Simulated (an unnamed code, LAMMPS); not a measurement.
# Glassy 40SiO2-28Al2O3-16Li2O-16SrO (mol %) (85 atoms): cheaper and dearer calculations compared, part 2 of 2

Aim: see how far forces, energy, pressure and gap of glassy 40SiO2-28Al2O3-16Li2O-16SrO (mol %) (85 atoms) move when the settings change, and what each change costs. A setting counts as converged where the r.m.s. difference of forces stays under 1 % of the r.m.s. force.

unnamed code; Kohn-Sham DFT, PBE, PAW (set soft_2), plane waves.

The cell: 10 Si, 14 Al, 8 Li, 4 Sr and 49 O. The quench rate of 6 K/ps far exceeds what a furnace or splat quench reaches. The network of bonds at the start is that of the classical potential that made the cell. Only the Γ point is sampled, in a cell whose shortest periodic width is 10 Å.

So far. Step 7 (Own harder PAW set (930 eV)): Forces differ from the reference by 6.5 meV/Å r.m.s., 0.78 % of their size; the pressure by -0.026 GPa and the gap by +0.011 eV. It took 54 s and 12 cycles; the reference's time can't be set against it, since the two runs asked for unlike analyses. Step 8 (Other settings): Forces differ from the reference by 46 meV/Å r.m.s., 5.6 % of their size; the pressure by +4.0 GPa and the gap by +0.16 eV.

### 10. What the reference run shows (continued)

Valence density in the bc plane at fractional x = 0.673, with atoms of Si and Al and Li and Sr and O within 0.2 Å of it. It is the smooth field of the valence electrons, not physical close to the nuclei.

Ten steps, logarithmic in the rise over the least value, from '0' (0.0 e/Å³) to '9' (7.0 e/Å³), each cell a mean:
```
332000111113577531247876423
643111111124688631124544345
874212222113566421011222368
986322322112333210000001369
875311222111111000000001258
543111121100000000000000135
222111110000000000111000122
111222110000232012443211464
111222100002796124776311575
001121100002897236897421231
000110000011453125787422111
000000000123432113555322211
000000001247764211333322111
001111001369985211245432100
012222111358985212467752100
012343211246653212589963100
013443211123333323589963100
112332222211245664456642000
233212345432367776433221011
555323578753467677411110123
786423589963367776311221135
786422468752245654224543346
665311234432223322247876435
442100112212344321258997423
```
Columns run along b (9.8 Å), rows up along c (9.8 Å). Atoms in or near the plane, at fractional coordinates: Si at (0.94, 0.00), Al at (0.16, 0.76), Li at (0.49, 0.61), Sr at (0.57, 0.18), O at (0.79, 0.01), O at (0.45, 0.41), O at (0.00, 0.84), O at (0.76, 0.33).

Electrostatic potential energy in the bc plane at fractional x = 0.673, with atoms of Si and Al and Li and Sr and O within 0.2 Å of it. With pseudopotentials it is smooth inside the atoms' cores, unlike the true potential.

Ten even steps from '0' (-42 eV) to '9' (12 eV), each cell a mean:
```
379999999999845899995235100
689999999999623799999898634
158888999999866999999999873
027766799999999999999999961
246676689999999999999999983
786687579999999999999999998
886566679999999999999999878
888766789999778999999998646
899999999997435898647998645
999999999997424897214898878
999999999999767998425889999
999999999999999999876789999
999999999996579999876689999
999999999972038999887789999
999999999982138999964589999
999988999998689999830169999
998767889999998889841279999
997665689999975347886799999
997665688999840003799999999
878766753489720001799999999
436888831279840003799999998
326999964589875357899999877
568999999999998888995346412
379999999999999999983013100
```
Columns run along b (9.8 Å; values clipped at the 3rd and 97th percentile), rows up along c (9.8 Å). Atoms in or near the plane, at fractional coordinates: Si at (0.94, 0.00), Al at (0.16, 0.76), Li at (0.49, 0.61), Sr at (0.57, 0.18), O at (0.79, 0.01), O at (0.45, 0.41), O at (0.00, 0.84), O at (0.76, 0.33).

Mean Löwdin charges: Al +1.29, Li +0.80, O -0.89, Si +1.68, Sr +1.86 e (they miss 1.1 % of the electrons, so they add up to more than the cell's charge).

### 11. Local order

Bonds and neighbours are counted at the geometry of the runs.

Density 3.29 g/cm³, 10.99 Å³ an atom.

Pair distribution functions g(r), in bins of 0.2 Å:

| r (Å) | total | O-O | O-Al | O-Si | O-Li | O-Sr | Al-Al |
| --- | --- | --- | --- | --- | --- | --- | --- |
| 1.50 | 0.71 | 0.00 | 0.00 | 5.25 | 0.00 | 0.00 | 0.00 |
| 1.70 | 2.29 | 0.00 | 7.43 | 6.46 | 0.00 | 0.00 | 0.00 |
| 1.90 | 0.89 | 0.00 | 2.51 | 0.00 | 3.77 | 0.00 | 0.00 |
| 2.10 | 0.41 | 0.00 | 0.13 | 0.00 | 3.30 | 0.00 | 0.00 |
| 2.30 | 0.07 | 0.00 | 0.00 | 0.00 | 0.35 | 0.34 | 0.00 |
| 2.50 | 0.69 | 1.29 | 0.18 | 0.00 | 0.29 | 2.34 | 0.00 |
| 2.70 | 1.67 | 3.50 | 0.38 | 0.11 | 0.76 | 3.08 | 1.04 |
| 2.90 | 1.19 | 2.07 | 0.38 | 0.35 | 0.46 | 1.35 | 2.72 |
| 3.10 | 1.09 | 0.94 | 0.79 | 0.62 | 0.20 | 1.56 | 2.00 |
| 3.30 | 1.24 | 1.18 | 0.85 | 0.83 | 1.31 | 0.70 | 4.17 |
| 3.50 | 0.93 | 0.97 | 0.92 | 0.87 | 1.08 | 0.91 | 0.30 |
| 3.70 | 0.95 | 0.45 | 1.42 | 1.49 | 0.83 | 0.54 | 0.84 |
| 3.90 | 0.96 | 0.51 | 1.14 | 1.60 | 1.54 | 0.52 | 1.00 |
| 4.10 | 0.90 | 0.35 | 1.58 | 1.44 | 0.95 | 0.33 | 0.91 |
| 4.30 | 1.21 | 0.58 | 2.12 | 1.77 | 1.58 | 1.14 | 0.41 |
| 4.50 | 1.04 | 0.82 | 1.23 | 1.01 | 1.46 | 1.33 | 0.56 |
| 4.70 | 0.86 | 1.18 | 0.45 | 0.96 | 0.60 | 1.28 | 1.21 |

A closer look about Sr35, one of the 4 Sr atoms: 13 atoms, nearest first, numbered in the order of the input, with positions taken from that point.

| atom | x | y | z | distance (Å) | Löwdin charge (e) | Fx | Fy | Fz (eV/Å) |
| --- | --- | --- | --- | --- | --- | --- | --- | --- |
| Sr35 | 0.00 | 0.00 | 0.00 | 0.00 | 1.84 | -0.41 | -0.06 | -0.36 |
| O67 | -1.95 | 0.42 | -1.60 | 2.56 | -0.94 | -0.04 | 0.82 | 2.35 |
| O79 | -0.33 | -2.56 | -0.65 | 2.67 | -0.93 | 0.83 | 0.77 | -0.09 |
| O54 | 1.17 | 2.41 | 0.48 | 2.72 | -0.82 | -1.55 | -0.73 | 0.37 |
| O81 | 0.03 | 0.09 | 2.82 | 2.83 | -0.92 | -0.01 | 1.71 | -0.67 |
| O80 | 2.00 | -1.87 | 0.83 | 2.85 | -0.88 | -0.74 | 0.02 | -1.84 |
| O71 | -1.42 | 2.57 | 0.52 | 2.98 | -0.84 | -0.33 | -0.84 | 0.59 |
| O61 | 1.32 | 1.41 | -2.43 | 3.10 | -0.87 | 0.52 | 0.13 | 1.50 |
| Li27 | 2.86 | -0.96 | -0.77 | 3.11 | 0.77 | 0.00 | -0.36 | 0.79 |
| O41 | -0.35 | -2.44 | 2.01 | 3.18 | -0.87 | -0.16 | -0.80 | -1.50 |
| O76 | 1.66 | -1.16 | -2.59 | 3.29 | -0.87 | 1.09 | -0.81 | 1.17 |
| Al24 | 0.72 | -3.19 | 0.65 | 3.33 | 1.28 | -0.21 | 0.09 | 0.42 |
| O72 | 3.23 | 0.96 | -0.20 | 3.37 | -0.96 | 0.70 | -2.92 | -1.43 |

### 12. Summary of results

```json
{
 "free energy per atom": "-677.7465 eV/atom",
 "pressure": "9.583 GPa",
 "r.m.s. force component": "0.831 eV/Å",
 "gap (highest filled to lowest empty level)": "4.09 eV",
 "wall time of the 6 DFT runs": "6.2 min"
}
```

What this shows: No finished run tests a higher cutoff or a denser k-mesh on its own, so convergence there is open. Of the numerical variants, support functions low (0.084 %) stays within 1 % of the reference. Among the changes of functional, dispersion, potentials or spin set against this reference that can be judged, functional HSE06 moves the forces most, by 146 meV/Å r.m.s. (18 %). Left aside here: crystal.symmetry.detect = false, hamiltonian.xc = "rpbe" and scf.initial_density.chi_scale = 0.0 (46 meV/Å). At 85 atoms the run with support functions low takes roughly 8.2 times the time of plane waves (whose run also made extra analyses, so the like-for-like ratio is larger), in 12 SCF cycles against 9. Differences between support functions and plane waves include what basis error the plane-wave run still has. The gap changes by +1.67 eV with HSE06.

The highest filled and lowest empty levels differ by 4.09 eV (at Γ alone); a semilocal functional tends to put such gaps too low. In a disordered cell it changes from sample to sample, and tail or defect levels can set it.

**Limits.** The geometry was minimised with a classical potential after classical dynamics and isn't relaxed at this level: its force components are 0.83 eV/Å r.m.s. The pressure of 9.6 GPa belongs to a cell and atoms that aren't relaxed at this level.

Measured cost of this study's runs, whether or not they are used above (Sr4Li8Al14Si10O49, 85 atoms), on shared hosts:

| program | run | level | k-mesh | cutoff | hardware | wall time |
| --- | --- | --- | --- | --- | --- | --- |
| unnamed code | SCF and DOS | PBE | 1×1×1 | 420 eV | 4 threads of Arm Neoverse V1 | 14 s |
| unnamed code | SCF and DOS | HSE06 | 1×1×1 | 420 eV | 4 threads of Arm Neoverse V1 | 2.7 min |
| unnamed code | SCF and DOS | BLYP | 1×1×1 | 420 eV | 4 threads of Arm Neoverse V1 | 13 s |
| unnamed code | SCF and DOS | PBE, low-accuracy support functions | 1×1×1 | 420 eV | 4 threads of Arm Neoverse V1 | 1.9 min |
| unnamed code | SCF and DOS | PBE | 1×1×1 | 930 eV | 4 threads of Arm Neoverse V1 | 54 s |
| unnamed code | SCF and DOS | RPBE | 1×1×1 | 420 eV | 4 threads of Arm Neoverse V1 | 15 s |

[Logs are printed without paths, hosts, clocks, repeated set-up lines and the standing remarks that a program may print on its own settings, such as how far it seeks lower states.]

[Hosts, paths, dates, database ids (printed as entryN), source tags and the programs' standing remarks are cut or masked in the printed files.]
